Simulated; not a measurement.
# Puckered SnSe bilayer (AB) in a perpendicular field

What dipole does a perpendicular field induce in the puckered SnSe bilayer (AB), and does the gap follow? A positive field points along +c.

Program: an electronic-structure code. Level of theory: plane-wave DFT, PBE-D3(BJ), built-in PAW, in the first sound run; inputs show where later runs differ. Results are calculated unless marked as measured.

### 1. Set-up

The cell holds 8 atoms: 4 Sn and 4 Se. Its edges and angles: a = 4.400 Å, b = 4.290 Å, c = 48.187 Å, α = 90.0°, β = 90.0°, γ = 90.0°. Regions: layer 1: puckered SnSe, 4 atoms (2 Sn and 2 Se); layer 2: puckered SnSe, 4 atoms (2 Sn and 2 Se). Vacuum lies along c.

### 2. Relaxation

The starting cell is a guess, so the in-plane lattice and the atoms are relaxed first, with the slab cut off from its images along the normal.

input.yaml reads:

```yaml
crystal:
  lattice:
    - [4.4, 0.0, 0.0]
    - [0.0, 4.29, 0.0]
    - [0.0, 0.0, 48.1871999996]
  atoms:
    - { symbol: Sn, position: [0.06, 0.0, 0.4108974998] }
    - { symbol: Se, position: [0.44, 0.5, 0.4129727397] }
    - { symbol: Se, position: [0.94, 0.0, 0.4667961616] }
    - { symbol: Sn, position: [0.56, 0.5, 0.4688714015] }
    - { symbol: Sn, position: [0.06, 0.5, 0.5311285985] }
    - { symbol: Se, position: [0.44, 0.0, 0.5332038384] }
    - { symbol: Se, position: [0.94, 0.5, 0.5870272603] }
    - { symbol: Sn, position: [0.56, 0.0, 0.5891025002] }
  periodic: [true, true, false]
kpoints:
  mp_grid: { grid: [8, 8, 1] }
hamiltonian:
  xc: pbe
  dispersion: d3bj
scf:
  occupations: { method: fermi_dirac, width: 0.05 }
  convergence: { dr2_threshold: 1.0e-09 }
relax:
  f_tol: 0.004
  max_steps: 90
  cell: {}
output:
  write_potential: true
  write_density: true
  volumetric_format: npy
```

The run is started by

```
$ dft run input.yaml --threads 4 --pin off --max-ram 12288MiB --backend cpu --events-out ev --progress --plain --runs-dir out
```

Numbers of over 12 decimals in the logs are rounded to 6 here.

What it wrote:

```text
Warning: relax.cell: scf.convergence.dr2_threshold = 1e-9 eV is looser than the 2.31559201446e-10 eV advised for a relaxation that steers and ends on the stress (1e-10 eV for each atom of the cell: 8, times the square of relax.cell.stress_2d_tol = 0.05 N/m over 18.6 Å (the atoms' height at the walk's start and 5 Å past either face), 2.690e-2 GPa, over a crystal's default 0.05). What an SCF threshold leaves in a stress goes as its square root, and in the free energy as the threshold itself, and one threshold admits the most on a small cell: [figures from the program's tests cut] Set scf.convergence.dr2_threshold to 2.31559201446e-10 eV or tighter. [rest of the remark cut]
Engine: dft, x86_64-unknown-linux-gnu
Pseudopotentials: kind: paw
Pseudopotential: Sn, paw, valence charge 14, recommended cutoff 420 eV (normal), Sn.paw
Pseudopotential: Se, paw, valence charge 16, recommended cutoff 420 eV (normal), Se.paw
Functional definition: PBE
  parameter kappa = 0.804
  parameter beta = 0.066725
  exchange = pbe_x(kappa = kappa, mu = beta*pi^2/3)
  correlation = pbe_c(beta = beta)
Crystal: 8 atoms, lattice volume = 909.582 Å³
Basis set: ecut = 420 eV, 17829 PW (Γ), exchange–correlation on 60×60×648 points (8 copies of the dense FFT grid, shifted against one another)
Bands: 72, of which v1, the nominal top of the filled ones, is band 60 counted from 1 (59 counted from 0)
Symmetry: 4 space group operations
Space group: Pmc21 (ITA 26), of the structure as read, at distance tolerance 9.7e-5 Å
k-points: 25 of 64 (time reversal used)
Non-local potential: Sn, projectors of the file, l = 0: 2, l = 1: 2, l = 2: 2, l = 3: 2
Non-local potential: Se, projectors of the file, l = 0: 2, l = 1: 2, l = 2: 3, l = 3: 1
PAW form: soft (Blöchl's): semilocal exchange-correlation on the pseudo side does not see the compensation charge
PAW one-centre angular grid: Sn, 590 points (default); XC on 64 Gauss nodes
PAW one-centre angular grid: Se, 590 points (default); XC on 64 Gauss nodes
Initial density: superposition of atomic densities (neutral atoms: chi_scale 0, normalization atom), corrected by the library's trained network
Initial wavefunctions: pseudopotential atomic-orbital guess
Functional: x = pbe(κ = 0.804, μ = 0.219515), c = pbe(β = 0.066725)
SCF iter   1: F=—  HF=-45978.491388 eV  |F-HF|=—  |Δ(HF+E_count)|=         —  Δρ=8.64e-4  dr2=3.20e-2  ethr=1.77e-3  ⟨swp⟩=11.8  Hψ=9205  notcnv=0  defer=20
preconditioner: auto → Resta (q_TF=auto, 1.947 Å⁻¹)  ε∞=1.4  [insulator: Δε(μ)=1.137 eV  Ē_g=16.584 eV  σ=0.050 eV  W_gap=1.00  n_scr=108 (ndim 8)  ℏωp=11.0 eV  f_vac=0.738  D(μ)=0.00/eV (n_scr^D=0)  ε∞_Penn≈1.4  vacuum switching on, ρ_ref=2.0e-2 e/Å³]
SCF iter   2: F=—  HF=-45978.494340 eV  |F-HF|=—  |Δ(HF+E_count)|=   2.95e-3  Δρ=9.20e-4  dr2=1.06e-1  ethr=2.67e-5  ⟨swp⟩=4.2  Hψ=4129  notcnv=0  defer=108
SCF iter   3: F=—  HF=-45978.482617 eV  |F-HF|=—  |Δ(HF+E_count)|=   1.17e-2  Δρ=3.56e-4  dr2=3.16e-3  ethr=2.67e-5  ⟨swp⟩=2.4  Hψ=2193  notcnv=0  defer=108
SCF iter   4: F=—  HF=-45978.482781 eV  |F-HF|=—  |Δ(HF+E_count)|=   1.64e-4  Δρ=1.38e-4  dr2=1.70e-4  ethr=2.63e-6  ⟨swp⟩=3.1  Hψ=2694  notcnv=0  defer=108
SCF iter   5: F=—  HF=-45978.482953 eV  |F-HF|=—  |Δ(HF+E_count)|=   1.72e-4  Δρ=4.55e-5  dr2=1.82e-5  ethr=1.41e-7  ⟨swp⟩=3.0  Hψ=2950  notcnv=0  defer=108
SCF iter   6: F=—  HF=-45978.482900 eV  |F-HF|=—  |Δ(HF+E_count)|=   5.27e-5  Δρ=1.59e-5  dr2=2.44e-6  ethr=1.51e-8  ⟨swp⟩=3.0  Hψ=3015  notcnv=0  defer=108
SCF iter   7: F=—  HF=-45978.482956 eV  |F-HF|=—  |Δ(HF+E_count)|=   5.53e-5  Δρ=5.42e-6  dr2=3.68e-7  ethr=2.03e-9  ⟨swp⟩=2.9  Hψ=3168  notcnv=0  defer=108
SCF iter   8: F=—  HF=-45978.482956 eV  |F-HF|=—  |Δ(HF+E_count)|=   1.51e-7  Δρ=1.68e-6  dr2=2.77e-8  ethr=3.07e-10  ⟨swp⟩=3.0  Hψ=3108  notcnv=0  defer=108
SCF iter   9: F=—  HF=-45978.482956 eV  |F-HF|=—  |Δ(HF+E_count)|=   3.71e-8  Δρ=4.53e-7  dr2=2.68e-9  ethr=2.31e-11  ⟨swp⟩=3.0  Hψ=3062  notcnv=0  defer=108
SCF iter  10: F=-45978.482956 eV  HF=-45978.482956 eV  |F-HF|=1.44e-9  |Δ(HF+E_count)|=   4.02e-9  Δρ=1.32e-7  dr2=1.25e-10  ethr=1.00e-12  ⟨swp⟩=11.2  Hψ=11719  notcnv=0
SCF 1 converged in 10 iterations: F = -45978.482956 eV  dr2 = 1.25e-10
  greatest PAW one-centre occupation: 1.000 electrons in one spin orbital (limit 2), on the Se atom at site 2 (counted from 0), in its partial waves of l = 2
relax step   1: F+E_penalty+E_count = -45978.48295587 eV  Δ(F+E_penalty+E_count) = +0.000e0 eV  max|allowed force component| = 7.064e-1 eV/Å  Δτ_max = 0.0000 Å  P = +3.352 N/m  Ω = 909.582 Å³  fix = [c, alpha, beta]  reactions: c +0.000 N/m  (10 SCF iters, accepted)
Crystal: 8 atoms, lattice volume = 910.525 Å³
Basis set: ecut = 420 eV, 17825 PW (Γ), exchange–correlation on 60×60×648 points (8 copies of the dense FFT grid, shifted against one another)
Initial density: handed on by an earlier stage of this run
Initial wavefunctions: those handed on with the density
iter 1 solved again at ethr=1.76e-4 eV; its pass at ethr=3.10e-3 eV (dr2=2.11e-1 eV) is discarded
SCF iter   1: F=—  HF=-45978.788861 eV  |F-HF|=—  |Δ(HF+E_count)|=         —  Δρ=3.75e-3  dr2=2.12e-1  ethr=1.76e-4  ⟨swp⟩=3.9  Hψ=9874  notcnv=0
preconditioner: auto → Resta (q_TF=auto, 1.946 Å⁻¹)  ε∞=1.5  [insulator: Δε(μ)=0.896 eV  Ē_g=16.358 eV  σ=0.050 eV  W_gap=1.00  n_scr=108 (ndim 8)  ℏωp=11.0 eV  f_vac=0.737  D(μ)=0.00/eV (n_scr^D=0)  ε∞_Penn≈1.5  vacuum switching on, ρ_ref=1.9e-2 e/Å³]
SCF iter   2: F=—  HF=-45978.743813 eV  |F-HF|=—  |Δ(HF+E_count)|=   4.50e-2  Δρ=2.00e-3  dr2=3.92e-2  ethr=1.76e-4  ⟨swp⟩=4.8  Hψ=3549  notcnv=0
SCF iter   3: F=—  HF=-45978.743237 eV  |F-HF|=—  |Δ(HF+E_count)|=   5.76e-4  Δρ=9.74e-4  dr2=3.31e-2  ethr=3.27e-5  ⟨swp⟩=4.1  Hψ=3780  notcnv=0  defer=10
SCF iter   4: F=—  HF=-45978.745886 eV  |F-HF|=—  |Δ(HF+E_count)|=   2.65e-3  Δρ=6.82e-4  dr2=5.21e-2  ethr=2.76e-5  ⟨swp⟩=3.2  Hψ=2627  notcnv=0  defer=42
SCF iter   5: F=—  HF=-45978.741130 eV  |F-HF|=—  |Δ(HF+E_count)|=   4.76e-3  Δρ=2.97e-4  dr2=7.48e-3  ethr=2.76e-5  ⟨swp⟩=2.2  Hψ=2134  notcnv=0  defer=44
SCF iter   6: F=—  HF=-45978.740410 eV  |F-HF|=—  |Δ(HF+E_count)|=   7.20e-4  Δρ=8.67e-5  dr2=4.58e-4  ethr=6.23e-6  ⟨swp⟩=2.4  Hψ=2158  notcnv=0  defer=44
SCF iter   7: F=—  HF=-45978.740377 eV  |F-HF|=—  |Δ(HF+E_count)|=   3.31e-5  Δρ=1.97e-5  dr2=1.01e-5  ethr=3.81e-7  ⟨swp⟩=2.6  Hψ=2331  notcnv=0  defer=44
SCF iter   8: F=—  HF=-45978.740334 eV  |F-HF|=—  |Δ(HF+E_count)|=   4.27e-5  Δρ=4.46e-6  dr2=3.25e-7  ethr=8.38e-9  ⟨swp⟩=3.1  Hψ=3235  notcnv=0  defer=39
[...]
SCF iter   7: F=—  HF=-45978.789877 eV  |F-HF|=—  |Δ(HF+E_count)|=   5.24e-5  Δρ=4.45e-6  dr2=1.08e-7  ethr=4.47e-9  ⟨swp⟩=3.0  Hψ=2806  notcnv=0  defer=1
SCF iter   8: F=—  HF=-45978.789877 eV  |F-HF|=—  |Δ(HF+E_count)|=   9.86e-8  Δρ=9.25e-7  dr2=1.25e-8  ethr=8.97e-11  ⟨swp⟩=3.3  Hψ=3707  notcnv=0  defer=1
SCF iter   9: F=—  HF=-45978.789877 eV  |F-HF|=—  |Δ(HF+E_count)|=  2.69e-10  Δρ=2.99e-7  dr2=1.46e-9  ethr=1.04e-11  ⟨swp⟩=2.8  Hψ=3488  notcnv=0  defer=1
SCF iter  10: F=-45978.789877 eV  HF=-45978.789877 eV  |F-HF|=4.73e-10  |Δ(HF+E_count)|=  4.37e-10  Δρ=9.67e-8  dr2=1.25e-10  ethr=1.00e-12  ⟨swp⟩=11.1  Hψ=11225  notcnv=0
SCF 3 converged in 10 iterations: F = -45978.789877 eV  dr2 = 1.25e-10
relax step   3: F+E_penalty+E_count = -45978.78987725 eV  Δ(F+E_penalty+E_count) = -4.954e-2 eV  max|allowed force component| = 3.823e-2 eV/Å  Δτ_max = 0.0660 Å  P = -0.325 N/m  Ω = 904.930 Å³  energy of the carried Pulay correction = +1.957e-4 eV  fix = [c, alpha, beta]  reactions: c +0.000 N/m  (10 SCF iters, accepted)
[...]
relax step   4: F+E_penalty+E_count = -45978.78226191 eV  Δ(F+E_penalty+E_count) = +7.615e-3 eV  max|allowed force component| = 6.827e-2 eV/Å  Δτ_max = 0.0876 Å  P = +0.171 N/m  Ω = 902.224 Å³  energy of the carried Pulay correction = +3.100e-4 eV  fix = [c, alpha, beta]  (10 SCF iters, rejected (line search))
[...]
relax step   5: F+E_penalty+E_count = -45978.79193771 eV  Δ(F+E_penalty+E_count) = -2.060e-3 eV  max|allowed force component| = 1.353e-2 eV/Å  Δτ_max = 0.0226 Å  P = +0.100 N/m  Ω = 895.701 Å³  energy of the carried Pulay correction = +5.869e-4 eV  fix = [c, alpha, beta]  reactions: c +0.000 N/m  (9 SCF iters, accepted)
[...]
relax step   6: F+E_penalty+E_count = -45978.79238203 eV  Δ(F+E_penalty+E_count) = -4.443e-4 eV  max|allowed force component| = 9.928e-3 eV/Å  Δτ_max = 0.0055 Å  P = +0.003 N/m  Ω = 897.690 Å³  energy of the carried Pulay correction = +5.023e-4 eV  fix = [c, alpha, beta]  reactions: c +0.000 N/m  (7 SCF iters, accepted)
[...]
relax step   7: F+E_penalty+E_count = -45978.79243525 eV  Δ(F+E_penalty+E_count) = -5.322e-5 eV  max|allowed force component| = 1.720e-3 eV/Å  Δτ_max = 0.0024 Å  P = +0.003 N/m  Ω = 897.466 Å³  energy of the carried Pulay correction = +5.118e-4 eV  fix = [c, alpha, beta]  reactions: c +0.000 N/m  (7 SCF iters, accepted)
Initial wavefunctions: pseudopotential atomic-orbital guess (no wavefunctions were taken with the density)
iter 1 solved again at ethr=1.15e-6 eV; its pass at ethr=3.10e-3 eV (dr2=1.38e-3 eV) is discarded
SCF iter   1: F=—  HF=-45978.792038 eV  |F-HF|=—  |Δ(HF+E_count)|=         —  Δρ=5.98e-6  dr2=6.57e-8  ethr=1.15e-6  ⟨swp⟩=5.2  Hψ=14787  notcnv=0
eigensolver tolerance schedule: the retry pair's looser diagonalisation over-reported the residual by 21033.63 of it (diagonalisation noise at an unbounded share of the residual, at the tolerance the schedule requests for it); recorded, not acted on — ethr = c·dr2/N_el stays at c = 1.0e-1
SCF iter   2: F=—  HF=-45978.791991 eV  |F-HF|=—  |Δ(HF+E_count)|=   4.74e-5  Δρ=3.91e-6  dr2=4.59e-8  ethr=5.48e-11  ⟨swp⟩=6.0  Hψ=6489  notcnv=0
SCF iter   3: F=—  HF=-45978.791991 eV  |F-HF|=—  |Δ(HF+E_count)|=   1.54e-8  Δρ=1.50e-6  dr2=7.52e-9  ethr=3.82e-11  ⟨swp⟩=2.6  Hψ=2865  notcnv=0
SCF iter   4: F=—  HF=-45978.791991 eV  |F-HF|=—  |Δ(HF+E_count)|=   9.99e-9  Δρ=5.56e-7  dr2=1.10e-8  ethr=6.26e-12  ⟨swp⟩=3.0  Hψ=3271  notcnv=0
SCF iter   5: F=—  HF=-45978.791991 eV  |F-HF|=—  |Δ(HF+E_count)|=  7.13e-10  Δρ=3.87e-7  dr2=4.26e-9  ethr=6.26e-12  ⟨swp⟩=2.7  Hψ=2292  notcnv=0
SCF iter   6: F=-45978.791991 eV  HF=-45978.791991 eV  |F-HF|=4.07e-10  |Δ(HF+E_count)|=  7.28e-10  Δρ=1.60e-7  dr2=2.20e-10  ethr=1.00e-12  ⟨swp⟩=13.2  Hψ=13618  notcnv=0
SCF 8 converged in 6 iterations: F = -45978.791991 eV  dr2 = 2.20e-10
relax step   8: F+E_penalty+E_count = -45978.79199097 eV  Δ(F+E_penalty+E_count) = +4.443e-4 eV  max|allowed force component| = 1.683e-3 eV/Å  Δτ_max = 0.0000 Å  P = -0.001 N/m  Ω = 897.466 Å³  fix = [c, alpha, beta]  reactions: c +0.000 N/m  stress off target by 7.86e-3 N/m on what of the cell is left free  SCF on the basis re-selected at this cell (its energy is not comparable with the rows above)  (6 SCF iters)
basis re-selected at this cell: Δ(F+E_penalty+E_count) = +4.443e-4 eV, ΔP = -0.004 N/m vs the last step (what re-selecting the basis moved, of the pressure what is left beyond the Pulay correction that the steps carried, after the strain that the cell walked since its last selection, with what the two solves' SCF thresholds leave and, on support functions, any second-order correction that the steps lacked; it is no m [...]
SCF converged after 6 iterations
Free energy (F): -45978.791991 eV
Harris-Foulkes:  -45978.791991 eV  (|F-HF|=4.07e-10)
Internal energy: -45978.791983 eV  (E = F + TS)
E sigma→0 (E₀):  -45978.791987 eV
Entropy (-TS):   -0.000008 eV (-0.001 meV/atom)
Fermi energy:    -3.960950 eV
--- Per-component energies (eV) ---
  E_band       = -3471.636472
  E_kinetic    = 1214.289666
  E_local      = -597924.433433  (includes V_loc(G=0)·N_el)
  E_nonlocal   = -2514.167092
  E_hartree    = 298528.357736
  E_xc         = -1949.112519
  E_vxc        = -777.889515  (∫ρ·V_xc dr)
  E_paw        = -24178.688019  (= ΣΔE_a)
  E_vpaw       = -526.148311  (= ΣTr[D̂ρ^β])
  E_aug_tail   = -0.002366  (compensation charges beyond the density's cutoff)
  E_ewald      = 280847.330334
  E_disp       = -2.366290  (pairwise vdW)
  E_smearing   = -0.000008  (= −TS)
  E_closure    = -0.000000  (closes the sum)
  Σ components = -45978.791991   (vs F -45978.791991, Δ=0.00e0)
--- Forces (eV/Å), atoms counted from 1 ---
  atom   1  Sn     0.00019580     0.00000000     0.00085131
  atom   2  Se    -0.00007278     0.00000000    -0.00120311
  atom   3  Se     0.00084245     0.00000000     0.00156160
  atom   4  Sn    -0.00096566     0.00000000    -0.00168331
  atom   5  Sn    -0.00096566     0.00000000     0.00168331
  atom   6  Se     0.00084245     0.00000000    -0.00156160
  atom   7  Se    -0.00007278     0.00000000     0.00120311
  atom   8  Sn     0.00019580     0.00000000    -0.00085131
  max |Σ_I F_I| component: 3.62e-7 eV/Å
--- 2D stress c σ (N/m, compression-positive) ---
        0.005568       0.000000       0.000000
        0.000000      -0.007858       0.000000
        0.000000       0.000000       0.000000
  P = ½ c Tr σ = -0.0011 N/m
--- Band table (eV; the first three rows and the last of 25) ---
  k-point 0: bands = [... 56 lower, -6.0615, -6.0517, -4.8776, -4.7862, -3.3238, -1.7454, -1.4431, -1.2098, ... 8 higher]
  k-point 1: bands = [... 56 lower, -5.9101, -5.8084, -4.8924, -4.8627, -3.2564, -1.7204, -1.4326, -1.2984, ... 8 higher]
  k-point 2: bands = [... 56 lower, -5.3904, -5.3485, -5.0769, -4.9645, -2.9791, -2.4600, -2.3274, -2.0026, ... 8 higher]
  k-point 24: bands = [... 56 lower, -6.0616, -6.0616, -5.9764, -5.9764, -1.5078, -1.5078, -1.3323, -1.3323, ... 8 higher]
  the weakly bound empty levels are not read free of the cell's end (no_gap_told)
--- Relaxed structure (7 steps of the walk, 6 accepted, 1 SCFs on fresh bases) ---
  F+E_penalty+E_count = -45978.79199097 eV   max|allowed force component| = 1.683e-3 eV/Å   (the final SCF, on the basis selected at the relaxed cell)
  cell:  # Å, volume = 897.4656 Å³
    - [4.392041, 0.0, 0.0]
    - [0.0, 4.240526, 0.0]
    - [0.0, 0.0, 48.1871999996]
  atoms:
    - { symbol: Sn, position: [0.031965, 0, 0.410113] }
    - { symbol: Se, position: [0.466277, 0.5, 0.414494] }
    - { symbol: Se, position: [0.967638, 0, 0.466411] }
    - { symbol: Sn, position: [0.534120, 0.5, 0.470968] }
    - { symbol: Sn, position: [0.034120, 0.5, 0.529032] }
    - { symbol: Se, position: [0.467638, 0, 0.533589] }
    - { symbol: Se, position: [0.966277, 0.5, 0.585506] }
    - { symbol: Sn, position: [0.531965, 0, 0.589887] }
```

Wall time 2.6 min (4 threads of Intel Xeon 6975P-C (Granite Rapids), shared host); peak memory 2.5 GiB.

The steps of the relaxation:

```
step  energy less that of the first step (eV)  largest force component (eV/Å)  volume (Å³)
   1                                   0.0000                          0.7064       909.58
   2                                  -0.2574                          0.3858       910.52
   3                                  -0.3069                          0.0382       904.93
   4                                  -0.2993                          0.0683       902.22
   5                                  -0.3090                          0.0135       895.70
   6                                  -0.3094                          0.0099       897.69
   7                                  -0.3095                          0.0017       897.47
  8*                                  -0.3090                          0.0017       897.47
```

Relaxation steps marked * repeat the geometry before them on a plane-wave basis chosen anew for their cell, so energy and pressure can jump there. Relaxation step 4 was tried and not accepted.

The run keeps the 4 symmetry operations that it works with, so distortions that break them were not tested.

```
cell as run  before  after  change
      a (Å)   4.400  4.392  -0.2 %
      b (Å)   4.290  4.241  -1.2 %
```

The atoms that moved most (Å, along periodic axes as changes of fractional coordinates times the final cell, across vacuum about the mean position):

```
atom      dx     dy      dz  length
 Sn4  -0.114  0.000   0.101   0.152
 Sn5  -0.114  0.000  -0.101   0.152
 Se7   0.115  0.000  -0.073   0.137
 Se2   0.115  0.000   0.073   0.137
 Sn8  -0.123  0.000   0.038   0.129
 Sn1  -0.123  0.000  -0.038   0.129
 Se6   0.121  0.000   0.019   0.123
 Se3   0.121  0.000  -0.019   0.123
```

The lattice constant a goes from 4.400 to 4.392 Å.

(Part 1 of 5 ends here.)

[Logs are printed without paths, hosts, clocks, repeated set-up lines and the standing remarks that a program may print on its own settings, such as how far it seeks lower states.]

[Hosts, paths, dates, database ids (printed as entryN), source tags and the programs' standing remarks are cut or masked in the printed files.]

[Maps of the electrostatic potential energy from the program leave out the sawtooth potential of an applied field or a dipole correction, so their vacuum need not be flat; planar profiles and work functions include it.]
